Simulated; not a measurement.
# How the conductance of Zr/GaN/NbN changes with thickness

Wanted: T(E), the conductance and its decay constant for Zr/GaN/NbN. The lower electrode is Zr hcp(0001), the upper one NbN rock salt(111); the barrier is GaN wurtzite(0001) (whole bilayers). In the first transport cell, after relaxation, the nearest pair of electrode and barrier is Zr–N at 2.13 Å, along the normal, at the lower face and Nb–Ga at 2.89 Å, at a slant, at the upper one. All share a net of side 3.23 Å, which strains the lower electrode by +0.0 %, the upper one by +3.4 % and the barrier by +0.3 %, against typed lattice constants near PBE's. The first steps treat the bulk electrodes alone.

Method: PBE DFT, plane waves, PAW files, in the first sound run; inputs show where later runs differ.

### 1. Starting point

Symmetry: P6_3/mmc, No. 194, hexagonal system. Conventional cell: a = 3.230 Å, b = 3.230 Å, c = 5.170 Å, α = 90.00°, β = 90.00°, γ = 120.00°. Nearest to Zr lie 12 Zr at 3.19 to 3.23 Å.

As a file:

```cif
data_structure
_symmetry_space_group_name_H-M 'P6_3/mmc'
_symmetry_Int_Tables_number 194
_cell_length_a 3.2300
_cell_length_b 3.2300
_cell_length_c 5.1700
_cell_angle_alpha 90.000
_cell_angle_beta 90.000
_cell_angle_gamma 120.000
_cell_volume 46.71
loop_
_atom_site_label
_atom_site_type_symbol
_atom_site_symmetry_multiplicity
_atom_site_Wyckoff_symbol
_atom_site_fract_x
_atom_site_fract_y
_atom_site_fract_z
_atom_site_occupancy
Zr1 Zr 2 d 0.33333 0.66667 0.75000 1
```

### 2. The strained electrode, 2 atoms, electrode Zr hcp(0001)

The electrode is held to the junction's net and relaxed along the normal; its spacing is used for the ideal lead layers.

input.yaml reads:

```yaml
crystal:
  lattice:
    - [3.23, 0.0, 0.0]
    - [-1.615, 2.7972620542, 0.0]
    - [0.0, 0.0, 5.17]
  atoms:
    - { symbol: Zr, position: [0.0, 0.0, 0.0] }
    - { symbol: Zr, position: [0.3333333333, 0.6666666667, 0.5] }
kpoints:
  mp_grid: { grid: [12, 12, 6] }
scf:
  occupations: { method: fermi_dirac, width: 0.1 }
  max_iter: 150
hamiltonian:
  xc: pbe
relax:
  f_tol: 0.01
  max_steps: 40
  cell: { fix: [a, b, angles] }
```

Launch:

```bash
dft run input.yaml --threads 4 --pin off --max-ram 10240MiB --backend cpu --events-out ev --progress --plain --runs-dir out
```

Numbers of over 12 decimals in the logs are rounded to 6 here.

Log:

```text
Engine: dft, aarch64-unknown-linux-gnu
Pseudopotentials: kind: paw
Pseudopotential: Zr, paw, valence charge 12, recommended cutoff 420 eV (normal), Zr.paw
Functional definition: PBE
  parameter kappa = 0.804
  parameter beta = 0.066725
  exchange = pbe_x(kappa = kappa, mu = beta*pi^2/3)
  correlation = pbe_c(beta = beta)
Crystal: 2 atoms, lattice volume = 46.712 Å³
Basis set: ecut = 420 eV, 941 PW (Γ), exchange–correlation on 48×48×72 points (8 copies of the dense FFT grid, shifted against one another)
Bands: 16, of which v1, the nominal top of the filled ones, is band 12 counted from 1 (11 counted from 0)
Symmetry: 24 space group operations
Space group: P63/mmc (ITA 194), of the structure as read, at distance tolerance 3.6e-5 Å
k-points: 76 of 864
Non-local potential: Zr, projectors of the file, l = 0: 3, l = 1: 2, l = 2: 2, l = 3: 2
PAW form: soft (Blöchl's): semilocal exchange-correlation on the pseudo side does not see the compensation charge
PAW one-centre angular grid: Zr, 590 points (default); XC on 64 Gauss nodes
Initial density: superposition of atomic densities (neutral atoms: chi_scale 0, normalization atom), corrected by the library's trained network
Initial wavefunctions: pseudopotential atomic-orbital guess
Functional: x = pbe(κ = 0.804, μ = 0.219515), c = pbe(β = 0.066725)
SCF iter   1: F=—  HF=-8367.705173 eV  |F-HF|=—  |Δ(HF+E_count)|=         —  Δρ=2.72e-3  dr2=1.26e-3  ethr=1.77e-3  ⟨swp⟩=4.8  Hψ=5141  notcnv=0
preconditioner: auto → Kerker (q_TF=auto, 2.442 Å⁻¹)  [metal: Δε(μ)=0.013 eV  Ē_g=3.134 eV  σ=0.100 eV  W_gap=0.03  n_scr=10 (ndim 8)  ℏωp=15.4 eV  f_vac=0.000  D(μ)=2.12/eV (n_scr^D=22)]
SCF iter   2: F=—  HF=-8367.704377 eV  |F-HF|=—  |Δ(HF+E_count)|=   7.96e-4  Δρ=1.65e-3  dr2=5.13e-4  ethr=5.26e-6  ⟨swp⟩=2.6  Hψ=2659  notcnv=0
SCF iter   3: F=—  HF=-8367.704715 eV  |F-HF|=—  |Δ(HF+E_count)|=   3.38e-4  Δρ=2.84e-4  dr2=2.47e-5  ethr=2.14e-6  ⟨swp⟩=3.0  Hψ=2198  notcnv=0
SCF iter   4: F=—  HF=-8367.704705 eV  |F-HF|=—  |Δ(HF+E_count)|=   9.32e-6  Δρ=1.06e-4  dr2=4.10e-6  ethr=1.03e-7  ⟨swp⟩=2.6  Hψ=2046  notcnv=0
iter 5 did not close the SCF: its close was put off for the readings that it lacked (scf_convergence_deferred on its scf_iter line)
SCF iter   5: F=-8367.704705 eV  HF=-8367.704705 eV  |F-HF|=2.36e-9  |Δ(HF+E_count)|=   3.46e-7  Δρ=1.45e-5  dr2=6.58e-8  ethr=1.71e-8  ⟨swp⟩=2.9  Hψ=2254  notcnv=0
SCF iter   6: F=-8367.704705 eV  HF=-8367.704705 eV  |F-HF|=9.97e-10  |Δ(HF+E_count)|=   8.26e-9  Δρ=3.18e-6  dr2=3.24e-9  ethr=2.74e-10  ⟨swp⟩=2.0  Hψ=3820  notcnv=0
SCF 1 converged in 6 iterations: F = -8367.704705 eV  dr2 = 3.24e-9
  greatest PAW one-centre occupation: 0.996 electrons in one spin orbital (limit 2), on the Zr atom at site 1 (counted from 0), in its partial waves of l = 0
relax step   1: F+E_penalty+E_count = -8367.70470510 eV  Δ(F+E_penalty+E_count) = +0.000e0 eV  max|allowed force component| = 8.095e-17 eV/Å  Δτ_max = 0.0000 Å  P = +0.216 GPa  Ω = 46.712 Å³  fix = [a, b, alpha, beta, gamma]  reactions: a +0.192, b +0.192 GPa  (6 SCF iters, dr2 threshold 1.00e-7 eV, accepted)
Crystal: 2 atoms, lattice volume = 46.829 Å³
Initial density: handed on by an earlier stage of this run
Initial wavefunctions: those handed on with the density
iter 1 solved again at ethr=9.84e-9 eV; its pass at ethr=3.10e-3 eV (dr2=2.36e-6 eV) is discarded
SCF iter   1: F=—  HF=-8367.704737 eV  |F-HF|=—  |Δ(HF+E_count)|=         —  Δρ=1.07e-4  dr2=4.07e-6  ethr=9.84e-9  ⟨swp⟩=3.0  Hψ=8136  notcnv=0
preconditioner: auto → Kerker (q_TF=auto, 2.441 Å⁻¹)  [metal: Δε(μ)=0.018 eV  Ē_g=3.129 eV  σ=0.100 eV  W_gap=0.04  n_scr=10 (ndim 8)  ℏωp=15.3 eV  f_vac=0.000  D(μ)=2.13/eV (n_scr^D=22)]
SCF iter   2: F=—  HF=-8367.704736 eV  |F-HF|=—  |Δ(HF+E_count)|=   1.29e-6  Δρ=6.29e-5  dr2=1.55e-6  ethr=9.84e-9  ⟨swp⟩=1.2  Hψ=1276  notcnv=0
SCF iter   3: F=-8367.704736 eV  HF=-8367.704736 eV  |F-HF|=3.21e-9  |Δ(HF+E_count)|=   2.59e-7  Δρ=6.69e-6  dr2=1.97e-8  ethr=7.33e-10  ⟨swp⟩=3.0  Hψ=4612  notcnv=0
SCF 2 converged in 3 iterations: F = -8367.704736 eV  dr2 = 1.97e-8
relax step   2: F+E_penalty+E_count = -8367.70473559 eV  Δ(F+E_penalty+E_count) = -3.049e-5 eV  max|allowed force component| = 3.238e-17 eV/Å  Δτ_max = 0.0000 Å  P = -0.029 GPa  Ω = 46.829 Å³  energy of the carried Pulay correction = -1.358e-5 eV  fix = [a, b, alpha, beta, gamma]  reactions: a +0.028, b +0.028 GPa  (3 SCF iters, dr2 threshold 1.76e-7 eV, accepted)
Crystal: 2 atoms, lattice volume = 46.788 Å³
iter 1 solved again at ethr=9.52e-10 eV; its pass at ethr=3.10e-3 eV (dr2=2.29e-7 eV) is discarded
SCF iter   1: F=—  HF=-8367.704760 eV  |F-HF|=—  |Δ(HF+E_count)|=         —  Δρ=3.75e-5  dr2=3.92e-7  ethr=9.52e-10  ⟨swp⟩=3.4  Hψ=8569  notcnv=0
preconditioner: auto → Kerker (q_TF=auto, 2.441 Å⁻¹)  [metal: Δε(μ)=0.016 eV  Ē_g=3.132 eV  σ=0.100 eV  W_gap=0.04  n_scr=10 (ndim 8)  ℏωp=15.4 eV  f_vac=0.000  D(μ)=2.13/eV (n_scr^D=22)]
SCF iter   2: F=—  HF=-8367.704759 eV  |F-HF|=—  |Δ(HF+E_count)|=   1.45e-6  Δρ=2.15e-5  dr2=1.43e-7  ethr=9.52e-10  ⟨swp⟩=1.7  Hψ=1549  notcnv=0
SCF iter   3: F=-8367.704759 eV  HF=-8367.704759 eV  |F-HF|=4.22e-10  |Δ(HF+E_count)|=   1.52e-8  Δρ=2.05e-6  dr2=1.72e-9  ethr=2.14e-10  ⟨swp⟩=3.0  Hψ=4197  notcnv=0
SCF 3 converged in 3 iterations: F = -8367.704759 eV  dr2 = 1.72e-9
relax step   3: F+E_penalty+E_count = -8367.70475883 eV  Δ(F+E_penalty+E_count) = -2.324e-5 eV  max|allowed force component| = 7.980e-17 eV/Å  Δτ_max = 0.0000 Å  P = +0.057 GPa  Ω = 46.788 Å³  energy of the carried Pulay correction = -8.820e-6 eV  fix = [a, b, alpha, beta, gamma]  reactions: a +0.085, b +0.085 GPa  (3 SCF iters, dr2 threshold 5.14e-8 eV, accepted)
Initial wavefunctions: pseudopotential atomic-orbital guess (no wavefunctions were taken with the density)
iter 1 solved again at ethr=5.80e-8 eV; its pass at ethr=3.10e-3 eV (dr2=1.39e-5 eV) is discarded
SCF iter   1: F=—  HF=-8367.704770 eV  |F-HF|=—  |Δ(HF+E_count)|=         —  Δρ=8.88e-6  dr2=2.60e-9  ethr=5.80e-8  ⟨swp⟩=3.4  Hψ=9047  notcnv=0
eigensolver tolerance schedule: the retry pair's looser diagonalisation over-reported the residual by 5356.14 of it (diagonalisation noise at 0.11 of the residual, at the tolerance the schedule requests for it); recorded, not acted on — ethr = c·dr2/N_el stays at c = 1.0e-1
SCF iter   2: F=—  HF=-8367.704769 eV  |F-HF|=—  |Δ(HF+E_count)|=   1.12e-6  Δρ=4.58e-6  dr2=9.88e-10  ethr=1.08e-11  ⟨swp⟩=2.3  Hψ=2254  notcnv=0
SCF iter   3: F=—  HF=-8367.704769 eV  |F-HF|=—  |Δ(HF+E_count)|=   2.35e-8  Δρ=4.03e-7  dr2=3.34e-11  ethr=4.12e-12  ⟨swp⟩=1.3  Hψ=1379  notcnv=0
SCF iter   4: F=-8367.704769 eV  HF=-8367.704769 eV  |F-HF|=2.00e-11  |Δ(HF+E_count)|=  8.91e-11  Δρ=1.46e-7  dr2=2.13e-12  ethr=1.00e-12  ⟨swp⟩=5.0  Hψ=4675  notcnv=0
SCF 4 converged in 4 iterations: F = -8367.704769 eV  dr2 = 2.13e-12
relax step   4: F+E_penalty+E_count = -8367.70476891 eV  Δ(F+E_penalty+E_count) = -1.008e-5 eV  max|allowed force component| = 6.361e-17 eV/Å  Δτ_max = 0.0000 Å  P = +0.057 GPa  Ω = 46.788 Å³  fix = [a, b, alpha, beta, gamma]  reactions: a +0.085, b +0.085 GPa  stress off target by 5.08e-4 GPa on what of the cell is left free  SCF on the basis re-selected at this cell (its energy is not comparable with the rows above)  (4 SCF iters)
basis re-selected at this cell: Δ(F+E_penalty+E_count) = -1.008e-5 eV, ΔP = +0.000 GPa vs the last step (what re-selecting the basis moved, of the pressure what is left beyond the Pulay correction that the steps carried, after the strain that the cell walked since its last selection, with what the two solves' SCF thresholds leave and, on support functions, any second-order correction that the steps lacked; it is no m [...]
SCF converged after 4 iterations
Free energy (F): -8367.704769 eV
Harris-Foulkes:  -8367.704769 eV  (|F-HF|=2.00e-11)
Internal energy: -8367.632790 eV  (E = F + TS)
E sigma→0 (E₀):  -8367.668780 eV
Entropy (-TS):   -0.071979 eV (-35.989 meV/atom)
Fermi energy:    13.899809 eV
--- Per-component energies (eV) ---
  E_band       = -195.551991
  E_kinetic    = 665.018677
  E_local      = -1258.265614  (includes V_loc(G=0)·N_el)
  E_nonlocal   = 161.048561
  E_hartree    = 389.471205
  E_xc         = -322.817606
  E_vxc        = -381.183575  (∫ρ·V_xc dr)
  E_paw        = -5908.236519  (= ΣΔE_a)
  E_vpaw       = -161.112504  (= ΣTr[D̂ρ^β])
  E_aug_tail   = 0.000049  (compensation charges beyond the density's cutoff)
  E_ewald      = -2093.851544
  E_smearing   = -0.071979  (= −TS)
  E_closure    = 0.000000  (closes the sum)
  Σ components = -8367.704769   (vs F -8367.704769, Δ=0.00e0)
--- Forces (eV/Å), atoms counted from 1 ---
  atom   1  Zr    -0.00000000     0.00000000     0.00000000
  atom   2  Zr     0.00000000    -0.00000000     0.00000000
  max |Σ_I F_I| component: 9.25e-18 eV/Å
--- Stress (GPa, compression-positive) ---
        0.085491      -0.000000       0.000000
        0.000000       0.085491       0.000000
        0.000000       0.000000      -0.000508
  P = ⅓ Tr σ = 0.0568 GPa (0.568 kbar)
--- Band table (eV; the first three rows and the last of 76) ---
  k-point 0: bands = [... 8 lower, 8.2876, 10.9080, 14.7998, 14.7998, 14.8852, 15.0317, 15.4728, 15.4728]
  k-point 1: bands = [... 8 lower, 8.5149, 10.8806, 14.6398, 14.7001, 14.7001, 14.7127, 15.3127, 15.3127]
  k-point 2: bands = [... 8 lower, 9.1408, 10.6404, 14.0344, 14.3027, 14.6187, 14.6187, 14.9864, 14.9864]
  k-point 75: bands = [... 8 lower, 12.5031, 12.5031, 12.6672, 12.6672, 13.8908, 13.8908, 15.9449, 15.9449]
--- Relaxed structure (3 steps of the walk, 3 accepted, 1 SCFs on fresh bases) ---
  F+E_penalty+E_count = -8367.70476891 eV   max|allowed force component| = 6.361e-17 eV/Å   (the final SCF, on the basis selected at the relaxed cell)
  cell:  # Å, volume = 46.7876 Å³
    - [3.230000, 0, 0.0]
    - [-1.615000, 2.797262, 0.0]
    - [0.0, 0.0, 5.178396]
  atoms:
    - { symbol: Zr, position: [9.251858539620032e-18, -5.0885221963063393e-17, 0.0] }
    - { symbol: Zr, position: [0.333333, 0.666667, 0.5] }
```

It took 2.4 s on 4 threads of Arm Neoverse V2, shared host; peak memory 0.38 GiB; 8.4 s of CPU time.

Step by step:

```csv
step,energy less that of the first step (eV),largest force component (eV/Å),pressure (GPa),volume (Å³)
1,0.0000,0.0000,0.22,46.71
2,0.0000,0.0000,-0.03,46.83
3,-0.0001,0.0000,0.06,46.79
4*,-0.0001,0.0000,0.06,46.79
```

Relaxation steps marked * repeat the geometry before them on a plane-wave basis chosen anew for their cell, so energy and pressure can jump there.

Forces are held to the 24 operations that the run works with; a distortion that breaks them can't arise in this run.

```csv
"conventional cell, symmetrised",before,after,change
a (Å),3.230,3.230,-0.0 %
b (Å),3.230,3.230,-0.0 %
c (Å),5.170,5.178,+0.2 %
volume (Å³/atom),23.36,23.39,+0.2 %
```

Final coordinates:

```xyz
2
Lattice="3.2300 0.0000 0.0000 -1.6150 2.7973 0.0000 0.0000 0.0000 5.1784" Properties=species:S:1:pos:R:3 pbc="T T T"
Zr    0.0000    0.0000    0.0000
Zr    0.0000    1.8648    2.5892
```

Numbers from this step:

* free energy: -8367.7048 eV
* Fermi energy: 13.90 eV
* pressure: 0.05682 GPa

### 3. The strained electrode, 6 atoms, electrode NbN rock salt(111)

System of this step: NbN. It takes space group R-3m (No. 166, trigonal). The conventional cell has a = 3.230 Å, b = 3.230 Å, c = 7.476 Å, α = 90.00°, β = 90.00°, γ = 120.00°. Nb has 6 N at 2.24 Å nearest. Nearest to N lie 6 Nb at 2.24 Å. Farther neighbours and most contacts between anions are not listed.

The electrode is held to the junction's net and relaxed along the normal; its spacing is used for the ideal lead layers.

input.yaml, the sections that differ from step 2:

```yaml
crystal:
  lattice:
    - [3.23, 0.0, 0.0]
    - [-1.615, 2.7972620542, 0.0]
    - [0.0, 0.0, 7.4763334596]
  atoms:
    - { symbol: Nb, position: [0.0, 0.0, 0.0] }
    - { symbol: "N", position: [0.3333333333, 0.6666666667, 0.1666666667] }
    - { symbol: Nb, position: [0.6666666667, 0.3333333333, 0.3333333333] }
    - { symbol: "N", position: [0.0, 0.0, 0.5] }
    - { symbol: Nb, position: [0.3333333333, 0.6666666667, 0.6666666667] }
    - { symbol: "N", position: [0.6666666667, 0.3333333333, 0.8333333333] }
kpoints:
  mp_grid: { grid: [12, 12, 4] }
# scf, hamiltonian, relax: as in step 2
```

Log:

```text
[...]
Crystal: 6 atoms, lattice volume = 67.550 Å³
Basis set: ecut = 420 eV, 1345 PW (Γ), exchange–correlation on 48×48×100 points (8 copies of the dense FFT grid, shifted against one another)
Bands: 33, of which v1, the nominal top of the filled ones, is band 27 counted from 1 (26 counted from 0)
Symmetry: 36 space group operations
[...]
k-points: 69 of 576
[...]
SCF iter   1: F=—  HF=-14814.508172 eV  |F-HF|=—  |Δ(HF+E_count)|=         —  Δρ=2.28e-3  dr2=1.45e-3  ethr=1.77e-3  ⟨swp⟩=5.3  Hψ=19972  notcnv=0  defer=4
automatic band count: the SCF goes on with 39 bands, as 33 were too few: the levels above may hold too much charge
[...]
SCF iter   2: F=—  HF=-14814.507669 eV  |F-HF|=—  |Δ(HF+E_count)|=   5.03e-4  Δρ=1.42e-3  dr2=6.97e-4  ethr=2.69e-6  ⟨swp⟩=2.0  Hψ=4498  notcnv=0  defer=6
[...]
SCF iter   6: F=-14814.507879 eV  HF=-14814.507879 eV  |F-HF|=1.01e-9  |Δ(HF+E_count)|=   3.87e-8  Δρ=2.32e-6  dr2=1.90e-9  ethr=1.70e-10  ⟨swp⟩=2.0  Hψ=8914  notcnv=0
SCF 1 converged in 6 iterations: F = -14814.507879 eV  dr2 = 1.90e-9
[...]
relax step   1: F+E_penalty+E_count = -14814.50787900 eV  Δ(F+E_penalty+E_count) = +0.000e0 eV  max|allowed force component| = 8.062e-27 eV/Å  Δτ_max = 0.0000 Å  P = -11.332 GPa  Ω = 67.550 Å³  fix = [a, b, alpha, beta, gamma]  reactions: a -14.519, b -14.519 GPa  (6 SCF iters, dr2 threshold 1.00e-7 eV, accepted)
Crystal: 6 atoms, lattice volume = 66.164 Å³
Basis set: ecut = 420 eV, 1333 PW (Γ), exchange–correlation on 48×48×100 points (8 copies of the dense FFT grid, shifted against one another)
Bands: 39, of which v1, the nominal top of the filled ones, is band 27 counted from 1 (26 counted from 0)
[...]
SCF iter   6: F=-14814.519494 eV  HF=-14814.519494 eV  |F-HF|=4.91e-10  |Δ(HF+E_count)|=   2.24e-9  Δρ=1.67e-6  dr2=1.86e-9  ethr=6.81e-11  ⟨swp⟩=1.7  Hψ=7526  notcnv=0
SCF 2 converged in 6 iterations: F = -14814.519494 eV  dr2 = 1.86e-9
relax step   2: F+E_penalty+E_count = -14814.51949408 eV  Δ(F+E_penalty+E_count) = -1.162e-2 eV  max|allowed force component| = 2.846e-26 eV/Å  Δτ_max = 0.0000 Å  P = -5.673 GPa  Ω = 66.164 Å³  energy of the carried Pulay correction = +3.566e-3 eV  fix = [a, b, alpha, beta, gamma]  reactions: a -10.098, b -10.098 GPa  (6 SCF iters, dr2 threshold 6.00e-7 eV, accepted)
Crystal: 6 atoms, lattice volume = 66.705 Å³
[...]
SCF iter   6: F=-14814.523342 eV  HF=-14814.523342 eV  |F-HF|=7.82e-11  |Δ(HF+E_count)|=  4.67e-10  Δρ=5.91e-7  dr2=2.52e-10  ethr=9.64e-12  ⟨swp⟩=1.0  Hψ=7030  notcnv=0
SCF 3 converged in 6 iterations: F = -14814.523342 eV  dr2 = 2.52e-10
relax step   3: F+E_penalty+E_count = -14814.52334185 eV  Δ(F+E_penalty+E_count) = -3.848e-3 eV  max|allowed force component| = 1.033e-26 eV/Å  Δτ_max = 0.0000 Å  P = -7.956 GPa  Ω = 66.705 Å³  energy of the carried Pulay correction = +2.164e-3 eV  fix = [a, b, alpha, beta, gamma]  reactions: a -11.904, b -11.904 GPa  (6 SCF iters, dr2 threshold 6.00e-7 eV, accepted)
[...]
relax step   4: F+E_penalty+E_count = -14814.52336903 eV  Δ(F+E_penalty+E_count) = -2.717e-5 eV  max|allowed force component| = 6.884e-26 eV/Å  Δτ_max = 0.0000 Å  P = -7.915 GPa  Ω = 66.695 Å³  energy of the carried Pulay correction = +2.190e-3 eV  fix = [a, b, alpha, beta, gamma]  reactions: a -11.872, b -11.872 GPa  (6 SCF iters, dr2 threshold 8.63e-9 eV, accepted)
[...]
relax step   5: F+E_penalty+E_count = -14814.52148041 eV  Δ(F+E_penalty+E_count) = +1.889e-3 eV  max|allowed force component| = 5.467e-26 eV/Å  Δτ_max = 0.0000 Å  P = -7.960 GPa  Ω = 66.695 Å³  fix = [a, b, alpha, beta, gamma]  reactions: a -11.898, b -11.898 GPa  stress off target by 8.42e-2 GPa on what of the cell is left free  SCF on the basis re-selected at this cell (its energy is not comparable with the rows above)  (8 SCF iters)
[...]
relax step   6: F+E_penalty+E_count = -14814.52152077 eV  Δ(F+E_penalty+E_count) = -4.036e-5 eV  max|allowed force component| = 1.739e-26 eV/Å  Δτ_max = 0.0000 Å  P = -7.902 GPa  Ω = 66.681 Å³  energy of the carried Pulay correction = +3.661e-5 eV  fix = [a, b, alpha, beta, gamma]  reactions: a -11.852, b -11.852 GPa  (6 SCF iters, dr2 threshold 1.77e-8 eV, accepted)
[...]
SCF iter   7: F=-14814.521477 eV  HF=-14814.521477 eV  |F-HF|=3.64e-12  |Δ(HF+E_count)|=  3.64e-12  Δρ=1.53e-10  dr2=7.42e-18  ethr=1.00e-12  ⟨swp⟩=1.1  Hψ=5671  notcnv=0
SCF 7 converged in 7 iterations: F = -14814.521477 eV  dr2 = 7.42e-18
relax step   7: F+E_penalty+E_count = -14814.52147725 eV  Δ(F+E_penalty+E_count) = +4.352e-5 eV  max|allowed force component| = 7.338e-27 eV/Å  Δτ_max = 0.0000 Å  P = -7.902 GPa  Ω = 66.681 Å³  fix = [a, b, alpha, beta, gamma]  reactions: a -11.852, b -11.852 GPa  stress off target by 1.06e-3 GPa on what of the cell is left free  SCF on the basis re-selected at this cell (its energy is not comparable with the rows above)  (7 SCF iters)
[...]
SCF converged after 7 iterations
Free energy (F): -14814.521477 eV
[...]
Internal energy: -14814.411602 eV  (E = F + TS)
E sigma→0 (E₀):  -14814.466540 eV
Entropy (-TS):   -0.109875 eV (-18.313 meV/atom)
Fermi energy:    19.503081 eV
[...]
--- Stress (GPa, compression-positive) ---
      -11.852490      -0.000000      -0.000000
        0.000000     -11.852490       0.000000
       -0.000000       0.000000      -0.001056
  P = ⅓ Tr σ = -7.9020 GPa (-79.020 kbar)
--- Relaxed structure (5 steps of the walk, 5 accepted, 2 SCFs on fresh bases) ---
[...]
cell:  # Å, volume = 66.6811 Å³
    - [3.230000, 0, 0]
    - [-1.615000, 2.797262, 0]
    - [0, 0, 7.380182]
  atoms:
    - { symbol: Nb, position: [0, 0, 0] }
    - { symbol: N, position: [0.333333, 0.666667, 0.166667] }
    - { symbol: Nb, position: [0.666667, 0.333333, 0.333333] }
    - { symbol: N, position: [0, 0, 0.5] }
    - { symbol: Nb, position: [0.333333, 0.666667, 0.666667] }
    - { symbol: N, position: [0.666667, 0.333333, 0.833333] }
```

Elapsed: 12 s, on 4 threads; peak memory 0.47 GiB.

Step by step:

```csv
step,energy less that of the first step (eV),largest force component (eV/Å),pressure (GPa),volume (Å³)
1,0.0000,0.0000,-11.33,67.55
2,-0.0116,0.0000,-5.67,66.16
3,-0.0155,0.0000,-7.96,66.71
4,-0.0155,0.0000,-7.92,66.70
5*,-0.0136,0.0000,-7.96,66.70
6,-0.0136,0.0000,-7.90,66.68
7*,-0.0136,0.0000,-7.90,66.68
```

Relaxation steps marked * repeat the geometry before them on a plane-wave basis chosen anew for their cell, so energy and pressure can jump there.

Forces are held to the 36 operations that the run works with; a distortion that breaks them can't arise in this run.

```csv
"conventional cell, symmetrised",before,after,change
a (Å),3.230,3.230,-0.0 %
b (Å),3.230,3.230,-0.0 %
c (Å),7.476,7.380,-1.3 %
volume (Å³/atom),11.26,11.11,-1.3 %
```

Final coordinates:

```xyz
6
Lattice="3.2300 0.0000 0.0000 -1.6150 2.7973 0.0000 0.0000 0.0000 7.3802" Properties=species:S:1:pos:R:3 pbc="T T T"
Nb    0.0000    0.0000    0.0000
N     0.0000    1.8648    1.2300
Nb    1.6150    0.9324    2.4601
N     0.0000    0.0000    3.6901
Nb    0.0000    1.8648    4.9201
N     1.6150    0.9324    6.1502
```

This step gave:

* free energy: -14814.5215 eV
* Fermi energy: 19.50 eV
* pressure: -7.902 GPa

[end of part 1 of 5]

[Logs are printed without paths, hosts, clocks, repeated set-up lines and the standing remarks that a program may print on its own settings, such as how far it seeks lower states.]

[Hosts, paths, dates, database ids (printed as entryN), source tags and the programs' standing remarks are cut or masked in the printed files.]
